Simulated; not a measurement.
# Pd(111) / 3 × (3 Al(111), 3 Pd(111)) / Pd(111): do interface resistances add?

Aim: resistance against the number of bilayers, first Pd(111) / 3 × (3 Al(111), 3 Pd(111)) / Pd(111).

Calculated with an electronic-structure code; plane-wave DFT, PBE, PAW files; ballistic transport by layer matching (Landauer), zero bias.

## Step 1: Set-up

The cell holds 23 atoms: 14 Pd and 9 Al. Its edges and angles: a = 2.751 Å, b = 2.751 Å, c = 54.243 Å, α = 88.5°, β = 91.5°, γ = 120.0°. It derives from Pd and Al. Regions: lead, 8 atoms (8 Pd); films, 15 atoms (9 Al and 6 Pd). The structure is stacked along c, and the current runs across the ab planes.

## Step 2: With 3 films

The film is laid into the lead at the lead's in-plane lattice, and the cell closes on the lead's own image. The mesh across the current, 30×30, is finer than the density's, because channels open and close sharply across the zone. Energies from -1 to 1 eV in steps of 0.036 eV cover the slope of the Fermi function at 300 K, so the program can form a conductance.

Input file input.yaml:

```yaml
crystal:
  lattice:
    - [2.7505039575, 0.0, 0.0]
    - [-1.3752519787, 2.3820063004, 0.0]
    - [-1.3752519787, 0.7940021001, 54.2201171649]
  atoms:
    - { symbol: Pd, position: [0.0069032713, 0.9930967287, 0.0207098139] }
    - { symbol: Pd, position: [0.3540431473, 0.6459568527, 0.0621294418] }
    - { symbol: Pd, position: [0.7011830232, 0.2988169768, 0.1035490697] }
    - { symbol: Pd, position: [0.0483228992, 0.9516771008, 0.1449686976] }
    - { symbol: Al, position: [0.3963396003, 0.6036603997, 0.189018801] }
    - { symbol: Al, position: [0.7452331266, 0.2547668734, 0.2356993798] }
    - { symbol: Al, position: [0.0941266529, 0.9058733471, 0.2823799587] }
    - { symbol: Pd, position: [0.442143354, 0.557856646, 0.326430062] }
    - { symbol: Pd, position: [0.78928323, 0.21071677, 0.3678496899] }
    - { symbol: Pd, position: [0.1364231059, 0.8635768941, 0.4092693178] }
    - { symbol: Al, position: [0.4844398071, 0.5155601929, 0.4533194212] }
    - { symbol: Al, position: [0.8333333333, 0.1666666667, 0.5] }
    - { symbol: Al, position: [0.1822268596, 0.8177731404, 0.5466805788] }
    - { symbol: Pd, position: [0.5302435607, 0.4697564393, 0.5907306822] }
    - { symbol: Pd, position: [0.8773834367, 0.1226165633, 0.6321503101] }
    - { symbol: Pd, position: [0.2245233127, 0.7754766873, 0.673569938] }
    - { symbol: Al, position: [0.5725400138, 0.4274599862, 0.7176200413] }
    - { symbol: Al, position: [0.9214335401, 0.0785664599, 0.7643006202] }
    - { symbol: Al, position: [0.2703270663, 0.7296729337, 0.810981199] }
    - { symbol: Pd, position: [0.6183437675, 0.3816562325, 0.8550313024] }
    - { symbol: Pd, position: [0.9654836434, 0.0345163566, 0.8964509303] }
    - { symbol: Pd, position: [0.3126235194, 0.6873764806, 0.9378705582] }
    - { symbol: Pd, position: [0.6597633954, 0.3402366046, 0.9792901861] }
kpoints:
  mp_grid: { grid: [16, 16, 1] }
hamiltonian:
  xc: pbe
scf:
  occupations: { method: fermi_dirac, width: 0.1 }
output:
  transmission: { leads: [[0, 1]], kmesh: [30, 30], e_range: [-1.0, 1.0], de: 0.036 }
  write_potential: true
  write_density: true
  volumetric_format: npy
  elf: true
```

Launch:

```bash
$ dft run input.yaml --threads 4 --pin off --max-ram 8192MiB --backend cpu --events-out ev --progress --plain --runs-dir out
```

Numbers of over 12 decimals in the logs are rounded to 6 here.

What it wrote:

```text
Warning: crystal.symmetry: narrowed to the stabiliser of the k-point mesh — unitary ops 12 → 4; excluded 8 operations that carry a point of the 16×16×1 mesh (shift [0, 0, 0]) off the mesh (the run samples exactly the mesh kpoints.mp_grid names, as under crystal.symmetry.detect: false, and its converged state has the mesh's symmetry, not the crystal's; ε∞, the Born charges and the force constants of a linear response (`dielectric:` by the response, `phonons.method: dfpt`) are averaged over those of the crystal's operations that the state keeps within a tolerance, where `mesh_tensors`, `unaveraged_element` or `gamma_mean_max_change_ev_ang2` stands beside them; [rest of the remark cut]
Engine: dft, aarch64-unknown-linux-gnu
Pseudopotentials: kind: paw
Pseudopotential: Pd, paw, valence charge 18, recommended cutoff 420 eV (normal), Pd.paw
Pseudopotential: Al, paw, valence charge 3, recommended cutoff 420 eV (normal), Al.paw
Functional definition: PBE
  parameter kappa = 0.804
  parameter beta = 0.066725
  exchange = pbe_x(kappa = kappa, mu = beta*pi^2/3)
  correlation = pbe_c(beta = beta)
Crystal: 23 atoms, lattice volume = 355.235 Å³
Basis set: ecut = 420 eV, 6961 PW (Γ)
Bands: 168, of which v1, the nominal top of the filled ones, is band 140 counted from 1 (139 counted from 0)
Symmetry: 4 space group operations
k-points: 73 of 256
Non-local potential: Pd, projectors of the file, l = 0: 2, l = 1: 2, l = 2: 2, l = 3: 1
Non-local potential: Al, projectors of the file, l = 0: 2, l = 1: 2, l = 2: 1
PAW form: soft (Blöchl's): semilocal exchange-correlation on the pseudo side does not see the compensation charge
PAW one-centre angular grid: Pd, 590 points (default); XC on 64 Gauss nodes
PAW one-centre angular grid: Al, 110 points (default); XC on 64 Gauss nodes
Initial density: superposition of atomic densities (neutral atoms: chi_scale 0, normalization atom), corrected by the library's trained network
Initial wavefunctions: pseudopotential atomic-orbital guess
Functional: x = pbe(κ = 0.804, μ = 0.219515), c = pbe(β = 0.066725)
SCF iter   1: F=—  HF=-102460.644906 eV  |F-HF|=—  |Δ(HF+E_count)|=         —  Δρ=2.61e-2  dr2=3.02e2  ethr=1.77e-3  ⟨swp⟩=5.5  Hψ=45196  notcnv=0  defer=317
preconditioner: auto → Kerker (q_TF=auto, 2.621 Å⁻¹)  [metal: Δε(μ)=0.002 eV  Ē_g=6.305 eV  σ=0.100 eV  W_gap=0.00  n_scr=44 (ndim 8)  ℏωp=25.5 eV  f_vac=0.000  D(μ)=23.60/eV (n_scr^D=292)]
SCF iter   2: F=—  HF=-102460.402092 eV  |F-HF|=—  |Δ(HF+E_count)|=   2.43e-1  Δρ=1.04e-2  dr2=8.66e1  ethr=1.77e-3  ⟨swp⟩=1.1  Hψ=14167  notcnv=0  defer=315
SCF iter   3: F=—  HF=-102460.281041 eV  |F-HF|=—  |Δ(HF+E_count)|=   1.21e-1  Δρ=2.86e-3  dr2=8.08e0  ethr=1.77e-3  ⟨swp⟩=1.0  Hψ=11640  notcnv=0  defer=315
SCF iter   4: F=—  HF=-102460.262021 eV  |F-HF|=—  |Δ(HF+E_count)|=   1.90e-2  Δρ=7.17e-4  dr2=1.87e-2  ethr=1.77e-3  ⟨swp⟩=1.0  Hψ=11640  notcnv=0  defer=315
SCF iter   5: F=—  HF=-102460.261342 eV  |F-HF|=—  |Δ(HF+E_count)|=   6.79e-4  Δρ=1.87e-4  dr2=5.93e-4  ethr=6.70e-6  ⟨swp⟩=1.0  Hψ=13551  notcnv=0  defer=388
SCF iter   6: F=—  HF=-102460.261338 eV  |F-HF|=—  |Δ(HF+E_count)|=   3.21e-6  Δρ=8.84e-5  dr2=5.17e-5  ethr=2.12e-7  ⟨swp⟩=1.2  Hψ=11795  notcnv=0  defer=388
SCF iter   7: F=—  HF=-102460.261304 eV  |F-HF|=—  |Δ(HF+E_count)|=   3.46e-5  Δρ=1.94e-5  dr2=1.14e-5  ethr=1.85e-8  ⟨swp⟩=2.1  Hψ=16562  notcnv=0  defer=407
SCF iter   8: F=—  HF=-102460.261304 eV  |F-HF|=—  |Δ(HF+E_count)|=   2.78e-7  Δρ=6.27e-6  dr2=2.95e-6  ethr=4.08e-9  ⟨swp⟩=1.0  Hψ=11605  notcnv=0  defer=407
SCF iter   9: F=—  HF=-102460.261303 eV  |F-HF|=—  |Δ(HF+E_count)|=   2.85e-8  Δρ=2.91e-6  dr2=4.58e-7  ethr=1.06e-9  ⟨swp⟩=1.0  Hψ=11605  notcnv=0  defer=407
SCF iter  10: F=-102460.261303 eV  HF=-102460.261303 eV  |F-HF|=2.01e-8  |Δ(HF+E_count)|=   6.10e-9  Δρ=6.62e-7  dr2=2.05e-8  ethr=3.58e-11  ⟨swp⟩=8.2  Hψ=36708  notcnv=0
SCF 1 converged in 10 iterations: F = -102460.261303 eV  dr2 = 2.05e-8
  greatest PAW one-centre occupation: 0.999 electrons in one spin orbital (limit 2), on the Pd atom at site 14 (counted from 0), in its partial waves of l = 0
transmission: 1928 of 19280 steps passed
transmission: 3856 of 19280 steps passed
[...]
transmission: 19280 of 19280 steps passed
SCF converged after 10 iterations
Free energy (F): -102460.261303 eV
Harris-Foulkes:  -102460.261303 eV  (|F-HF|=2.01e-8)
Internal energy: -102459.476052 eV  (E = F + TS)
E sigma→0 (E₀):  -102459.868678 eV
Entropy (-TS):   -0.785251 eV (-34.141 meV/atom)
Fermi energy:    14.847945 eV
--- Per-component energies (eV) ---
  E_band       = -2894.691372
  E_kinetic    = 7403.566652
  E_local      = -258144.821480  (includes V_loc(G=0)·N_el)
  E_nonlocal   = 3131.236049
  E_hartree    = 126294.919091
  E_xc         = -2722.785308
  E_vxc        = -3228.563425  (∫ρ·V_xc dr)
  E_paw        = -56709.810364  (= ΣΔE_a)
  E_vpaw       = -4645.986636  (= ΣTr[D̂ρ^β])
  E_aug_tail   = 0.003167  (compensation charges beyond the density's cutoff)
  E_ewald      = 78288.216141
  E_smearing   = -0.785251  (= −TS)
  E_closure    = -0.000000  (closes the sum)
  Σ components = -102460.261303   (vs F -102460.261303, Δ=0.00e0)
--- Band table (eV; the first three rows and the last of 73) ---
  k-point 0: bands = [... 136 lower, 13.6681, 13.8471, 13.8472, 14.1793, 14.1794, 14.4333, 14.4333, 14.4333, ... 24 higher]
  k-point 1: bands = [... 136 lower, 13.7987, 13.8663, 13.8958, 14.0094, 14.0581, 14.1810, 14.1889, 14.4400, ... 24 higher]
  k-point 2: bands = [... 136 lower, 13.7146, 13.8585, 13.9056, 14.1950, 14.2106, 14.3054, 14.4557, 14.4557, ... 24 higher]
  k-point 72: bands = [... 136 lower, 14.9359, 14.9598, 14.9878, 14.9878, 14.9939, 15.0656, 15.1795, 15.2738, ... 24 higher]
--- Transmission ---
  basis      : 55 plane waves across, 80 finite elements along
  points     : 241, standing for a mesh of 30 x 30
  filling    : by the input's occupations and mesh, since the crystals that have channels conduct as metals do. If one of these is a semiconductor, that mesh has misplaced its level
  energies   : 56 from -1.000000 to 0.980000 eV about the Fermi level, 0.036000 eV apart; the leads are filled to 0.000000 eV, and channels, transmission and decay are at 0.008000 eV
  crystal 0  : Pd1, at the sites [0, 1], period 2.2458 Å, over 17.97 Å; its Hamiltonian steps by up to 9.2 meV
    offset         : up to 0.0000 Å between an atom of the period and one for which it stands
    filled         : 34.6 meV over the level at which it is neutral
    channels       : 1.261111e0 a spin
    conductance    : 1.5663e15 S/m² at 300 K; may be off by some 0.0 % by where its bands' edges are placed, 2.6 % from the k-mesh, 11.0 % from the distance to neutral
    slowest decay  : 0.1155 /Å at (0.3667, 0.2667)
  junction   : crystal 0 to crystal 0, 0.70 to 52.67 Å
    transmission   : 4.481167e-1 a spin
    conductance    : 5.3865e14 S/m² at 300 K (5.1240e14 on every other point, 5.3930e14 on every other energy)
    error estimate : 0.1 % from the energy spacing and 3.2 % from band edges of the leads and from resonances (wavevectors taken as independent; lower de), 7.1 % from the k-mesh, 13.4 % from the steps of its leads' Hamiltonians or their offsets (lay more layers), 3.3 % from the distance to neutral
    resistance     : 1.2180e-3 Ω µm² beyond half of each lead's own
```

Run time: 8.4 min. Hardware: 4 threads of Arm Neoverse V2, shared host; peak memory 3.2 GiB; 28 min of CPU time.

The column dr2 measures how far the density is from self-consistency, as an energy; F and HF (Harris–Foulkes) agree once it is small.

This step gave:

- free energy: -102460.2613 eV
- energy at zero smearing: -102459.8687 eV
- Fermi energy: 14.85 eV
- cell area: 6.552 Å²
- step of the lead's potential: 9.2 meV
- ballistic conductance of the lead: 1.57e15 S/m²
- estimated errors of the lead's conductance: 0, 2.6, 11 % (band edges, k-mesh, distance from neutral)
- lead conductance per cell: 1.324 G₀
- conductance of the junction: 5.39e14 S/m²
- junction conductance per cell: 0.4555 G₀
- estimated errors of the junction's conductance: 0.1, 3.2, 7.1, 13.4, 3.3 % (energy step, band edges, k-mesh, leads' steps, distance from neutral)
- area resistance that the stack adds (contact term taken off, spin by spin): 1.218 fΩ m²

Per spin. Transmission, zone mean against energy, zero at the Fermi level:

energy (eV), transmission, zone mean and a bar from the least value:
```
   -1.000      0.627 ############################
   -0.964      0.641 ##############################
   -0.892      0.574 ######################
   -0.856      0.521 ################
   -0.784      0.574 ######################
   -0.748      0.582 #######################
   -0.676      0.489 ############
   -0.640      0.493 #############
   -0.568      0.488 ############
   -0.532      0.511 ###############
   -0.496      0.551 ###################
   -0.460      0.547 ###################
   -0.424      0.484 ############
   -0.352      0.537 ##################
   -0.316      0.489 ############
   -0.244      0.489 ############
   -0.208      0.499 #############
   -0.172      0.526 #################
   -0.136      0.523 ################
   -0.100      0.520 ################
   -0.028      0.458 #########
    0.008      0.448 ########
    0.080      0.433 ######
    0.116      0.429 #####
    0.188      0.393 #
    0.224      0.384 
    0.296      0.392 #
    0.332      0.408 ###
    0.404      0.415 ####
    0.440      0.418 ####
    0.512      0.435 ######
    0.548      0.433 ######
    0.620      0.438 ######
    0.656      0.431 ######
    0.728      0.427 #####
    0.764      0.431 ######
    0.836      0.445 #######
    0.872      0.446 #######
    0.944      0.463 #########
    0.980      0.473 ##########
```

Per spin. The open channels, zone mean, lead by energy, zero at the Fermi level:

energy (eV), open channels, zone mean, lead and a bar from the least value:
```
   -1.000       1.79 ##########################
   -0.928       1.77 #########################
   -0.856       1.81 ##########################
   -0.784       1.80 ##########################
   -0.712       1.70 ########################
   -0.676       1.73 #########################
   -0.604       1.83 ###########################
   -0.532       1.79 ##########################
   -0.460       1.93 #############################
   -0.388       1.87 ###########################
   -0.316       1.96 #############################
   -0.244       1.89 ############################
   -0.172       2.00 ##############################
   -0.100       1.74 #########################
   -0.028       1.43 ###################
    0.008       1.26 ###############
    0.080       1.06 ###########
    0.152       0.94 #########
    0.224       0.75 #####
    0.296       0.49 
    0.368       0.51 
    0.440       0.52 #
    0.512       0.53 #
    0.584       0.56 #
    0.656       0.55 #
    0.692       0.55 #
    0.764       0.57 ##
    0.836       0.59 ##
    0.908       0.60 ##
    0.980       0.60 ##
```

Transmission over k1 and k2. At 0.0080 eV from the Fermi level.

log10 of the mean of each cell; the least values stand at a floor. Values, 12 rows by 16 columns:
```
-0.3 -0.4 -0.7 -0.7 -1.9 -0.7 -1.4 -0.4 -0.4 -0.5 -1.5 -1.7 -2.2 -1.6 -1.5 -2.7
-0.6 -0.5 -0.1 -0.1 -0.2 -0.4 -0.1 -0.1  0.0 -0.8 -0.7 -1.7 -2.1 -3.5 -2.6 -1.3
-0.8 -1.3 -0.1  0.0  0.0  0.0  0.0  0.0  0.0 -0.1 -0.5 -1.1 -5.5 -2.1 -2.8 -2.2
-0.7 -1.2 -0.4  0.0  0.0 -0.1 -0.1 -0.1  0.0  0.0 -0.1 -1.0 -1.1 -0.8 -1.5 -1.4
-0.4 -1.5 -0.1  0.0  0.0 -0.3 -0.9 -0.6 -0.6 -0.2  0.0  0.0 -0.2 -0.9 -0.6 -1.0
-0.3 -0.4  0.0  0.0  0.0 -0.2 -0.8 -0.1 -0.2 -0.5 -0.3  0.0  0.0 -0.1 -0.2 -0.4
-0.2 -0.3 -0.4 -0.1  0.0  0.0 -0.3 -0.5 -0.1 -0.3 -0.7 -0.1  0.0  0.0 -0.2 -0.6
-0.6 -1.6 -0.7 -0.6 -0.3 -0.1  0.0 -0.2 -0.5 -0.7 -0.5 -0.1  0.0 -0.1 -0.6 -0.7
-2.6 -1.9 -2.0 -2.1 -2.1 -0.9 -0.1  0.0  0.0  0.0  0.0  0.0  0.0 -0.1 -0.6 -6.0
-2.5 -1.9 -3.4 -3.4 -1.8 -0.7 -0.8 -0.1  0.0  0.0  0.0  0.0  0.0  0.0 -0.4 -0.7
-0.5 -2.3 -2.3 -2.5 -2.2 -1.1 -0.7 -0.3 -0.1 -0.4 -0.6 -0.9 -0.4 -0.3 -0.1 -0.6
-0.2 -0.6 -0.6 -2.3 -2.1 -1.1 -0.7 -0.2 -0.4 -0.4 -0.5 -1.1 -1.1 -0.8 -0.4 -0.3
```
Columns: k1 (b1) from -0.5 to 0.467; rows upwards: k2 (b2) from -0.5 to 0.467.

Open channels over k1 and k2. At 0.0080 eV from the Fermi level.

Ten even steps from '_' (0.00) to '@' (3.00), each cell a mean:
```
++****----==--%%%%%%----==--++****--------==++--++--==------
--====++++==------------==--++**==--------**--------==++----
------******++------------++****++--------**--________--++--
----++--******==------------******==++------==--..____----==
####----====****++----------******==------##%%----::__----==
@@@@----------****------------****--------==@@@@++--------++
--##--------------++----------++--------------##----++++++--
------------------------------------------------------------
----++--==--------------------------------------==++--------
====--==**======----------------------------====**====--====
****++**********++++----------------------++**********++****
++++++--++++**++++----------------------------++++++**++--++
----------++==--------------------------------------==--++--
------------------------------------------------------------
----======----++--------------==----------==--------------++
##++======--++@@##----------++**----------==++++----------@@
@@==----__::--==@@%%--------******----------******--------@@
--++----____..--++------==++******------------++******--==--
----++--______..--++----==--******++------------******++==--
------++----------**--------==****--==------------==****====
==------++--==--==++--------****==--++----******--++----****
**++--------==%%@@----------******--------++@@@@--------==**
```
Columns: k1 (b1) from -0.5 to 0.467; rows upwards: k2 (b2) from -0.5 to 0.467.

Electrostatic potential energy in the ca plane at fractional y = 0.035, with atoms of Pd and Al within 0.2 Å of it. With pseudopotentials it is smooth inside the atoms' cores, unlike the true potential.

Ten even steps from '0' (-35 eV) to '9' (17 eV), each cell a mean:
```
00489999999988998511379999999998778998766899
34799989999755799866799998899986667899888999
78999878999633589999999988899976666899999999
99999877898522589999999988899986667899888999
88999878999755799866799998899987678998766799
24799999999988998511379999999999889997666689
00489999999999998200159999999999999997677689
00389999999999997200159999999999899997666689
```
Columns run along c (16.0 Å, from fractional 0.02 to 0.31 of the cell; values clipped at the 3rd and 97th percentile), rows up along a (2.8 Å). Atoms in or near the plane, at fractional coordinates: Pd at (0.02, 0.01), Pd at (0.14, 0.05).

Valence density in the ca plane at fractional y = 0.035, with atoms of Pd and Al within 0.2 Å of it. It is the smooth field of the valence electrons, not physical close to the nuclei.

Ten steps, logarithmic in the rise over the least value, from '0' (0 e/Å³) to '9' (13 e/Å³), each cell a mean:
```
98631111111223212588631111110011111111111111
76421222212355422355421111111111111111111101
33211333222577531122210111111111001111111101
21112344222577531122110111111111011111111101
33211233212455422345421111111011111111111111
76421222111233222588741111110001111111000111
98631111100111113799852111110001111111000011
99731111100111113799852111110001111111000111
```
Columns run along c (16.0 Å, from fractional 0.02 to 0.31 of the cell), rows up along a (2.8 Å). Atoms in or near the plane, at fractional coordinates: Pd at (0.02, 0.01), Pd at (0.14, 0.05).

ELF in the ca plane at fractional y = 0.035, with atoms of Pd and Al within 0.2 Å of it. It is the smooth field of the valence electrons, not physical close to the nuclei.

Values, 5 rows by 16 columns, each cell a mean:
```
0.48 0.22 0.20 0.18 0.25 0.21 0.38 0.39 0.38 0.64 0.43 0.48 0.54 0.56 0.50 0.34
0.26 0.19 0.26 0.20 0.43 0.30 0.21 0.21 0.36 0.63 0.55 0.31 0.34 0.55 0.61 0.29
0.21 0.19 0.28 0.20 0.43 0.29 0.23 0.24 0.37 0.64 0.50 0.43 0.49 0.56 0.52 0.35
0.44 0.20 0.21 0.18 0.24 0.20 0.42 0.43 0.38 0.62 0.35 0.54 0.61 0.49 0.10 0.40
0.43 0.24 0.20 0.16 0.19 0.21 0.44 0.44 0.37 0.60 0.30 0.52 0.60 0.48 0.09 0.40
```
Columns run along c (16.0 Å, from fractional 0.02 to 0.31 of the cell), rows up along a (2.8 Å). Atoms in or near the plane, at fractional coordinates: Pd at (0.02, 0.01), Pd at (0.14, 0.05).

The lead's potential steps by 9.2 meV from period to period, small in itself. The program estimates the junction's conductance to 7.1 % from the k-mesh, 3.3 % from the leads' distance from neutral and 13 % from their steps.

By hand: 1/G − 1/G_lead = 1/0.5386 − 1/1.566 = 1.22 fΩ m² with G in 10¹⁵ S/m².

[end of part 1 of 2]

[Logs are printed without paths, hosts, clocks, repeated set-up lines and the standing remarks that a program may print on its own settings, such as how far it seeks lower states.]

[Hosts, paths, dates, database ids (printed as entryN), source tags and the programs' standing remarks are cut or masked in the printed files.]
